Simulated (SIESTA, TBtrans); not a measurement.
# 5 atomic layers of GaP(001), P-terminated, between Fe(100) leads (relaxed at zero bias, lead layers held): electron transport

A study of how the conductance of 5 atomic layers of GaP(001), P-terminated, between Fe(100) leads (relaxed at zero bias, lead layers held) changes with the level of theory. The current runs along the third cell vector; the first and last atoms are layers of the leads.

Main program and level: SIESTA 5.4.2 and TBtrans 5.4.2; PBE, numerical atomic orbitals (DZP), PseudoDojo norm-conserving files converted to PSML; other levels are named step by step, in the first sound run; inputs show where later runs differ.

## Step 1: Set-up

The cell holds 39 atoms: 34 Fe, 3 P and 2 Ga. Its edges and angles: a = 4.002 Å, b = 4.002 Å, c = 30.911 Å, α = 90.0°, β = 90.0°, γ = 90.0°. Regions: left electrode layer, 12 atoms (12 Fe); scattering region, 15 atoms (10 Fe, 3 P and 2 Ga); right electrode layer, 12 atoms (12 Fe). The structure's axis is c.

## Step 2: Relaxing the channel

Contact distances set the coupling to the leads, so they are relaxed before any transport step; the lead layers are held so that they stay copies of the electrode cell.

The input, RELAX.fdf:

```
SystemLabel RELAX
NumberOfAtoms 39
NumberOfSpecies 3
%block ChemicalSpeciesLabel
  1 26 Fe
  2 15 P
  3 31 Ga
%endblock ChemicalSpeciesLabel
LatticeConstant 1.0 Ang
%block LatticeVectors
  4.002224 0.000000 0.000000
  0.000000 4.002224 0.000000
  0.000000 0.000000 30.910825
%endblock LatticeVectors
AtomicCoordinatesFormat Ang
%block AtomicCoordinatesAndAtomicSpecies
  0.000000 0.000000 0.707500 1
  2.001112 2.001112 0.707500 1
  2.001112 0.000000 2.122500 1
  0.000000 2.001112 2.122500 1
  0.000000 0.000000 3.537500 1
  2.001112 2.001112 3.537500 1
  2.001112 0.000000 4.952500 1
  0.000000 2.001112 4.952500 1
  0.000000 0.000000 6.367500 1
  2.001112 2.001112 6.367500 1
  2.001112 0.000000 7.782500 1
  0.000000 2.001112 7.782500 1
  0.000000 0.000000 9.197500 1
  2.001112 2.001112 9.197500 1
  2.001112 0.000000 10.612500 1
  0.000000 2.001112 10.612500 1
  0.000000 0.000000 12.060412 2
  2.001112 0.000000 13.404162 3
  2.001112 2.001112 14.747912 2
  0.000000 2.001112 16.091662 3
  0.000000 0.000000 17.435412 2
  2.001112 0.000000 18.883325 1
  0.000000 2.001112 18.883325 1
  0.000000 0.000000 20.298325 1
  2.001112 2.001112 20.298325 1
  2.001112 0.000000 21.713325 1
  0.000000 2.001112 21.713325 1
  0.000000 0.000000 23.128325 1
  2.001112 2.001112 23.128325 1
  2.001112 0.000000 24.543325 1
  0.000000 2.001112 24.543325 1
  0.000000 0.000000 25.958325 1
  2.001112 2.001112 25.958325 1
  2.001112 0.000000 27.373325 1
  0.000000 2.001112 27.373325 1
  0.000000 0.000000 28.788325 1
  2.001112 2.001112 28.788325 1
  2.001112 0.000000 30.203325 1
  0.000000 2.001112 30.203325 1
%endblock AtomicCoordinatesAndAtomicSpecies
%block DM.InitSpin
  1 2.50
  2 2.50
  3 2.50
  4 2.50
  5 2.50
  6 2.50
  7 2.50
  8 2.50
  9 2.50
  10 2.50
  11 2.50
  12 2.50
  13 2.50
  14 2.50
  15 2.50
  16 2.50
  22 2.50
  23 2.50
  24 2.50
  25 2.50
  26 2.50
  27 2.50
  28 2.50
  29 2.50
  30 2.50
  31 2.50
  32 2.50
  33 2.50
  34 2.50
  35 2.50
  36 2.50
  37 2.50
  38 2.50
  39 2.50
%endblock DM.InitSpin
XC.Functional GGA
XC.Authors PBE
PAO.BasisSize DZP
PAO.EnergyShift 0.01 Ry
PAO.SplitNorm 0.15
Mesh.Cutoff 200 Ry
ElectronicTemperature 1200 K
Spin polarized
MaxSCFIterations 100
SCF.MustConverge false
SCF.DM.Tolerance 0.001
SCF.H.Tolerance 0.01 eV
SCF.Mixer.Method Pulay
SCF.Mixer.Weight 0.1
SCF.Mixer.History 8
WriteMullikenPop 1
%block kgrid.MonkhorstPack
  3 0 0 0.0
  0 3 0 0.0
  0 0 1 0.0
%endblock kgrid.MonkhorstPack
MD.TypeOfRun Broyden
MD.Steps 14
MD.MaxForceTol 0.1 eV/Ang
MD.MaxDispl 0.15 Ang
Geometry.Must.Converge false
WriteForces true
WriteMDXmol true
%block Geometry.Constraints
  atom [1 -- 12]
  atom [28 -- 39]
%endblock Geometry.Constraints
```

The run is started by

```console
$ OMP_NUM_THREADS=1 mpirun -n 4 siesta RELAX.fdf > relax.out
```

Output:

```text
[set-up: chosen lines alone; mixer, timer, moment and ruler lines and repeats of a warning are left out throughout]
                           *  WELCOME TO SIESTA  *
reinit: Reading from file RELAX.fdf
reinit: System Label: RELAX
Semicore shell(s) with  8 electrons included in the valence for Fe
Semicore shell(s) with 10 electrons included in the valence for Ga
%block PAO.Basis                 # Define Basis set
# WARNING: This information might be incomplete!
Fe                    5                    # Species label, number of l-shells
 n=3   0   1                         # n, l, Nzeta
   2.379
   1.000
 n=4   0   2                         # n, l, Nzeta
   6.575      4.796
   1.000      1.000
 n=3   1   1                         # n, l, Nzeta
   2.635
   1.000
 n=4   1   1                         # n, l, Nzeta
   6.575
   1.000
 n=3   2   2                         # n, l, Nzeta
   4.098      2.575
   1.000      1.000
P                     2                    # Species label, number of l-shells
 n=3   0   2                         # n, l, Nzeta
   4.859      3.414
   1.000      1.000
 n=3   1   2 P   1                   # n, l, Nzeta, Polarization, NzetaPol
   6.081      4.321
   1.000      1.000
Ga                    4                    # Species label, number of l-shells
 n=4   0   2                         # n, l, Nzeta
   5.761      4.135
   1.000      1.000
 n=4   1   2                         # n, l, Nzeta
   7.969      5.866
   1.000      1.000
 n=3   2   1                         # n, l, Nzeta
   3.094
   1.000
 n=4   2   1                         # n, l, Nzeta
   7.969
   1.000
%endblock PAO.Basis
siesta: System type = bulk
initatomlists: Number of atoms, orbitals, and projectors:     39   721   702
redata: Spin configuration                          = collinear
redata: Mesh Cutoff                                 =   200.0000 Ry
redata: Max. number of SCF Iter                     =      100
Total number of electrons:   585.000000
siesta: k-grid: Number of k-points = 5
  [ 1 -- 12 ]
  [ 28 -- 39 ]
                        Begin Broyden opt. move =      0
Attempting to read DM from file... Failed...
InitMesh: MESH = 36 x 36 x 270 = 349920
InitMesh: Mesh cutoff (required, used) =   200.000   210.867 Ry
[...]
iscf     Eharris(eV)        E_KS(eV)     FreeEng(eV)     dDmax    Ef(eV) dHmax(eV)
   scf:    1  -119997.292266  -120475.042471  -120476.324449  0.572966 -2.258889 52.036789
   scf:    2   -50236.205403   -97623.014195   -97625.001111  0.812623 -3.594676926.762904
   scf:    3  -105880.153375  -119099.324443  -119100.892649  0.813821 -3.193140269.943159
   scf:    4  -120091.770551  -120248.866303  -120250.105795  0.308971 -3.224771 80.567956
   scf:    5  -120624.949005  -120596.935943  -120598.095678  0.201422 -3.413086 28.705562
   scf:    6  -120450.848245  -120570.520881  -120571.689014  0.094811 -3.445921 50.163607
   scf:    7  -120551.633851  -120612.691485  -120613.841523  0.233959 -3.662147 31.345935
   scf:    8  -120488.291348  -120587.579574  -120588.702950  0.157119 -4.077059 53.160145
   scf:    9  -120636.011222  -120640.175900  -120641.366022  0.126127 -4.356403 18.123388
   scf:   10  -120625.861921  -120647.057040  -120648.266478  0.084141 -4.275341 10.028716
   scf:   11  -120649.770246  -120651.832631  -120653.029854  0.073416 -4.439088  4.636504
   scf:   12  -120646.686640  -120650.716430  -120651.905560  0.036706 -4.427618  5.021685
[... 165 or more further cycles, with the geometry moves between them ...]
   scf:    9  -120653.948224  -120653.103344  -120654.148325  0.008138 -4.469106  4.537043
   scf:   10  -120653.635797  -120653.612464  -120654.651223  0.008417 -4.471174  0.148013
   scf:   11  -120653.613301  -120653.613538  -120654.651859  0.000553 -4.471219  0.136079
   scf:   12  -120653.613845  -120653.613742  -120654.652028  0.000220 -4.471122  0.119151
   scf:   13  -120653.614025  -120653.613903  -120654.652178  0.000278 -4.471060  0.097620
   scf:   14  -120653.613888  -120653.614005  -120654.652339  0.000370 -4.470921  0.061441
   scf:   15  -120653.614049  -120653.614076  -120654.652433  0.000211 -4.470881  0.022087
   scf:   16  -120653.613879  -120653.614018  -120654.652397  0.000122 -4.470870  0.037103
   scf:   17  -120653.614042  -120653.614061  -120654.652448  0.000131 -4.470833  0.016361
   scf:   18  -120653.614087  -120653.614079  -120654.652454  0.000048 -4.470855  0.014448
   scf:   19  -120653.614082  -120653.614081  -120654.652459  0.000078 -4.470846  0.010950
   scf:   20  -120653.614098  -120653.614090  -120654.652467  0.000161 -4.470856  0.008127
SCF Convergence by DM+H criterion
max |DM_out - DM_in|         :     0.0001605933
max |H_out - H_in|      (eV) :     0.0081269161
SCF cycle converged after 20 iterations
[...]
siesta: E_KS(eV) =          -120653.6141
[...]
Max    0.073245    constrained
[...]
[... cut ...]
[...]
outcoor: Relaxed atomic coordinates (Ang):
[...]
siesta: Final energy (eV):
siesta:  Band Struct. =  -20332.716583
siesta:       Kinetic =   56946.094656
siesta:       Hartree =  141451.729563
siesta:         Edftu =       0.000000
siesta:       Eso     =       0.000000
siesta:    Ext. field =       0.000000
siesta:         Exch. =  -16796.844866
siesta:         Corr. =    -970.863563
siesta:     Bulk bias =       0.000000
siesta:   Exch.-corr. =  -17767.708430
siesta:  Ion-electron = -342738.940803
siesta:       Ion-ion =   41455.210924
siesta:       Ekinion =       0.000000
siesta: D3 dispersion =       0.000000
siesta:         Total = -120653.614090
siesta:         Fermi =      -4.470856
[...]
WARNING: BASIS_ENTHALPY and BASIS_HARRIS_ENTHALPY files are deprecated. They will be removed in future releases.
[...]
Job completed
Job completed
```

The job ended after 38 min (4 MPI ranks of Arm Neoverse V2, shared host; peak memory 1.2 GiB).

Step by step:

```csv
step,energy less that of the first step (eV)
1,0.0000
2,-0.1956
3,-0.7368
4,-0.7557
5,-0.8822
6,-0.8951
7,-0.8953
8,-0.9045
9,-0.9117
10,-0.9132
11,-0.9130
12,-0.9161
```

The atoms that moved most (Å):

```csv
atom,dx,dy,dz,length
P21,0.000,0.000,0.340,0.340
P17,0.000,0.000,-0.336,0.336
Fe23,0.000,0.000,-0.076,0.076
Fe15,0.000,0.000,0.075,0.075
Fe25,0.000,0.000,-0.049,0.049
Fe14,0.000,0.000,0.041,0.041
Ga20,0.000,0.000,0.039,0.039
Ga18,0.000,0.000,-0.036,0.036
```

The relaxed structure:

```xyz
39
Lattice="4.0022 0.0000 0.0000 0.0000 4.0022 0.0000 0.0000 0.0000 30.9108" Properties=species:S:1:pos:R:3 pbc="T T T"
Fe    0.0000    0.0000    0.7075
Fe    2.0011    2.0011    0.7075
Fe    2.0011    0.0000    2.1225
Fe    0.0000    2.0011    2.1225
Fe    0.0000    0.0000    3.5375
Fe    2.0011    2.0011    3.5375
Fe    2.0011    0.0000    4.9525
Fe    0.0000    2.0011    4.9525
Fe    0.0000    0.0000    6.3675
Fe    2.0011    2.0011    6.3675
Fe    2.0011    0.0000    7.7825
Fe    0.0000    2.0011    7.7825
Fe    0.0000    0.0000    9.2207
Fe    2.0012    2.0011    9.2387
Fe    2.0011    0.0000   10.6880
Fe    0.0000    2.0011   10.6442
P     0.0000    0.0000   11.7249
Ga    2.0011    0.0000   13.3682
P     2.0011    2.0011   14.7487
Ga    0.0000    2.0011   16.1308
P     0.0000    0.0000   17.7753
Fe    2.0011    0.0000   18.8514
Fe    0.0000    2.0011   18.8074
Fe    0.0000    0.0000   20.2740
Fe    2.0011    2.0011   20.2496
Fe    2.0011    0.0000   21.6900
Fe    0.0000    2.0011   21.7029
Fe    0.0000    0.0000   23.1283
Fe    2.0011    2.0011   23.1283
Fe    2.0011    0.0000   24.5433
Fe    0.0000    2.0011   24.5433
Fe    0.0000    0.0000   25.9583
Fe    2.0011    2.0011   25.9583
Fe    2.0011    0.0000   27.3733
Fe    0.0000    2.0011   27.3733
Fe    0.0000    0.0000   28.7883
Fe    2.0011    2.0011   28.7883
Fe    2.0011    0.0000   30.2033
Fe    0.0000    2.0011   30.2033
```

This step gave:

```yaml
free_energy: -120654.6525 eV
fermi_energy: -4.471 eV
orbitals: 721
largest_force_component_on_a_free_atom: 0.07325 eV/Å
geometry_steps: 13
```

Mulliken moment by element, in μB:

```csv
element,atoms,mean,spread (r.m.s.),least,largest
Fe,34,2.24,0.10,1.92,2.40
P,3,-0.10,0.04,-0.13,-0.03
Ga,2,-0.07,0.00,-0.07,-0.07
```

The atoms farthest from the mean of their element:

```csv
atom,"x, y, z (Å)",Mulliken moment (μB)
Fe23,"0.00, 2.00, 18.81",1.92
Fe15,"2.00, 0.00, 10.69",1.93
Fe14,"2.00, 2.00, 9.24",2.40
Fe13,"0.00, 0.00, 9.22",2.39
Fe25,"2.00, 2.00, 20.25",2.38
Fe24,"0.00, 0.00, 20.27",2.38
Fe26,"2.00, 0.00, 21.69",2.36
Fe12,"0.00, 2.00, 7.78",2.35
```

The path lists 12 of the run's 13 geometries; the energy of the last one is missing from the table. From the first geometry to the last the energy changes by -0.917 eV.

## Step 3: One principal layer of the lead

This step: PBE, numerical atomic orbitals (DZP), PseudoDojo norm-conserving files converted to PSML; periodic bulk run (SIESTA 5.4.2).

System of this step: principal layer of the lead. The cell holds 12 atoms: 12 Fe. Cell: a = 4.002 Å, b = 4.002 Å, c = 8.490 Å, α = 90.0°, β = 90.0°, γ = 90.0°. The structure's axis is c.

First the electrode alone: a periodic run of one principal layer, saved for the self-energies. Its Fermi level is the reference for all that follows.

The input, ELEC.fdf:

```
SystemLabel ELEC
NumberOfAtoms 12
NumberOfSpecies 3
%block ChemicalSpeciesLabel
  1 26 Fe
  2 15 P
  3 31 Ga
%endblock ChemicalSpeciesLabel
LatticeConstant 1.0 Ang
%block LatticeVectors
  4.002224 0.000000 0.000000
  0.000000 4.002224 0.000000
  0.000000 0.000000 8.490000
%endblock LatticeVectors
AtomicCoordinatesFormat Ang
%block AtomicCoordinatesAndAtomicSpecies
  0.000000 0.000000 0.707500 1
  2.001112 2.001112 0.707500 1
  2.001112 0.000000 2.122500 1
  0.000000 2.001112 2.122500 1
  0.000000 0.000000 3.537500 1
  2.001112 2.001112 3.537500 1
  2.001112 0.000000 4.952500 1
  0.000000 2.001112 4.952500 1
  0.000000 0.000000 6.367500 1
  2.001112 2.001112 6.367500 1
  2.001112 0.000000 7.782500 1
  0.000000 2.001112 7.782500 1
%endblock AtomicCoordinatesAndAtomicSpecies
%block DM.InitSpin
  1 2.50
  2 2.50
  3 2.50
  4 2.50
  5 2.50
  6 2.50
  7 2.50
  8 2.50
  9 2.50
  10 2.50
  11 2.50
  12 2.50
%endblock DM.InitSpin
XC.Functional GGA
XC.Authors PBE
PAO.BasisSize DZP
PAO.EnergyShift 0.01 Ry
PAO.SplitNorm 0.15
Mesh.Cutoff 300 Ry
ElectronicTemperature 300 K
Spin polarized
MaxSCFIterations 200
SCF.MustConverge true
SCF.DM.Tolerance 0.0001
SCF.H.Tolerance 0.001 eV
SCF.Mixer.Method Pulay
SCF.Mixer.Weight 0.05
SCF.Mixer.History 10
WriteMullikenPop 1
%block kgrid.MonkhorstPack
  6 0 0 0.0
  0 6 0 0.0
  0 0 12 0.0
%endblock kgrid.MonkhorstPack
Diag.ParallelOverK true
TS.HS.Save true
TS.DE.Save true
```

The run is started by

```console
$ OMP_NUM_THREADS=1 mpirun -n 4 siesta ELEC.fdf > periodic.lead.out
```

Output:

```text
[set-up: chosen lines alone; mixer, timer, moment and ruler lines and repeats of a warning are left out throughout]
                           *  WELCOME TO SIESTA  *
reinit: Reading from file ELEC.fdf
reinit: System Label: ELEC
Semicore shell(s) with  8 electrons included in the valence for Fe
Semicore shell(s) with 10 electrons included in the valence for Ga
%block PAO.Basis                 # Define Basis set
# WARNING: This information might be incomplete!
Fe                    5                    # Species label, number of l-shells
 n=3   0   1                         # n, l, Nzeta
   2.379
   1.000
 n=4   0   2                         # n, l, Nzeta
   6.575      4.796
   1.000      1.000
 n=3   1   1                         # n, l, Nzeta
   2.635
   1.000
 n=4   1   1                         # n, l, Nzeta
   6.575
   1.000
 n=3   2   2                         # n, l, Nzeta
   4.098      2.575
   1.000      1.000
P                     2                    # Species label, number of l-shells
 n=3   0   2                         # n, l, Nzeta
   4.859      3.414
   1.000      1.000
 n=3   1   2 P   1                   # n, l, Nzeta, Polarization, NzetaPol
   6.081      4.321
   1.000      1.000
Ga                    4                    # Species label, number of l-shells
 n=4   0   2                         # n, l, Nzeta
   5.761      4.135
   1.000      1.000
 n=4   1   2                         # n, l, Nzeta
   7.969      5.866
   1.000      1.000
 n=3   2   1                         # n, l, Nzeta
   3.094
   1.000
 n=4   2   1                         # n, l, Nzeta
   7.969
   1.000
%endblock PAO.Basis
siesta: System type = bulk
initatomlists: Number of atoms, orbitals, and projectors:     12   228   216
redata: Spin configuration                          = collinear
redata: Mesh Cutoff                                 =   300.0000 Ry
redata: Max. number of SCF Iter                     =      200
Total number of electrons:   192.000000
siesta: k-grid: Number of k-points = 240
Attempting to read DM from file... Failed...
InitMesh: MESH = 48 x 48 x 90 = 207360
InitMesh: Mesh cutoff (required, used) =   300.000   310.579 Ry
[...]
iscf     Eharris(eV)        E_KS(eV)     FreeEng(eV)     dDmax    Ef(eV) dHmax(eV)
   scf:    1   -40762.544081   -40880.024378   -40880.044632  0.476483 -2.216763 11.382260
   scf:    2   -40898.019531   -40889.247232   -40889.270209  0.043754 -2.578233  9.795123
   scf:    3   -40921.510044   -40915.604597   -40915.634112  0.238028 -4.828814  0.719027
   scf:    4   -40915.301884   -40915.642905   -40915.673283  0.023553 -4.565821  0.839085
   scf:    5   -40916.151918   -40915.890375   -40915.919462  0.038022 -4.657958  0.258410
   scf:    6   -40915.930461   -40915.914715   -40915.943966  0.004598 -4.704179  0.086423
   scf:    7   -40915.912724   -40915.917021   -40915.946484  0.008987 -4.748558  0.094943
   scf:    8   -40915.920448   -40915.919675   -40915.948928  0.001899 -4.727437  0.006093
   scf:    9   -40915.919744   -40915.919717   -40915.948949  0.000374 -4.728398  0.003354
   scf:   10   -40915.919711   -40915.919714   -40915.948948  0.000023 -4.728473  0.003535
   scf:   11   -40915.919717   -40915.919715   -40915.948949  0.000012 -4.728468  0.003492
   scf:   12   -40915.919753   -40915.919735   -40915.948951  0.000126 -4.727093  0.000810
mix: Pulay -- inversion failed, > SVD [rank/size] 7 / 9
   scf:   13   -40915.919733   -40915.919734   -40915.948951  0.000009 -4.727110  0.000733
SCF Convergence by DM+H criterion
max |DM_out - DM_in|         :     0.0000090428
max |H_out - H_in|      (eV) :     0.0007326963
SCF cycle converged after 13 iterations
[...]
siesta: E_KS(eV) =           -40915.9197
[...]
Max    0.000000    constrained
[...]
siesta: Final energy (eV):
siesta:  Band Struct. =   -6998.887456
siesta:       Kinetic =   18810.430183
siesta:       Hartree =    9997.167216
siesta:         Edftu =       0.000000
siesta:       Eso     =       0.000000
siesta:    Ext. field =       0.000000
siesta:         Exch. =   -5493.551747
siesta:         Corr. =    -315.207046
siesta:     Bulk bias =       0.000000
siesta:   Exch.-corr. =   -5808.758793
siesta:  Ion-electron =  -39971.668689
siesta:       Ion-ion =  -23943.089651
siesta:       Ekinion =       0.000000
siesta: D3 dispersion =       0.000000
siesta:         Total =  -40915.919734
siesta:         Fermi =      -4.727110
[...]
WARNING: BASIS_ENTHALPY and BASIS_HARRIS_ENTHALPY files are deprecated. They will be removed in future releases.
[...]
Mulliken Atomic Populations:
Atom #   charge [q] valence [e]      Sz [e]  Species
     1     0.000000   16.000000    2.223468  Fe
     2     0.000000   16.000000    2.223468  Fe
     3     0.000000   16.000000    2.223468  Fe
     4    -0.000000   16.000000    2.223468  Fe
     5     0.000000   16.000000    2.223468  Fe
     6    -0.000000   16.000000    2.223468  Fe
     7     0.000000   16.000000    2.223468  Fe
     8    -0.000000   16.000000    2.223468  Fe
     9     0.000000   16.000000    2.223468  Fe
    10    -0.000000   16.000000    2.223468  Fe
    11    -0.000000   16.000000    2.223468  Fe
    12    -0.000000   16.000000    2.223468  Fe
-------------------------------------------
 Total    -0.000000               26.681613
[...]
Job completed
Job completed
```

The job ended after 82 s (4 MPI ranks; peak memory 0.96 GiB).

This step gave:

```yaml
free_energy: -40915.9490 eV
fermi_energy: -4.727 eV
orbitals: 228
largest_coupling_past_the_next_principal_layer: 0 eV
```

Mulliken moment by atom:

```csv
atom,Mulliken moment (μB)
Fe1,2.22
Fe2,2.22
Fe3,2.22
Fe4,2.22
Fe5,2.22
Fe6,2.22
Fe7,2.22
Fe8,2.22
Fe9,2.22
Fe10,2.22
Fe11,2.22
Fe12,2.22
```

SIESTA lists orbital radii in bohr. The longest on the lead's atoms, 6.58 bohr, is 3.48 Å, so two such orbitals overlap up to 6.96 Å; the nearest atoms of layers two apart are 10.11 Å apart. The projectors of the pseudopotentials let the Hamiltonian reach a little farther than the overlap.

A principal layer may touch only the next one. The stored Hamiltonian has no element past the next layer.

(Continued in part 2 of 3.)

[Logs are printed without paths, hosts, clocks, repeated set-up lines and the standing remarks that a program may print on its own settings, such as how far it seeks lower states.]

[Hosts, paths, dates, database ids (printed as entryN), source tags and the programs' standing remarks are cut or masked in the printed files.]

[The hand estimate by Mott's formula is printed only where it lies within 25 % of the full integral.]
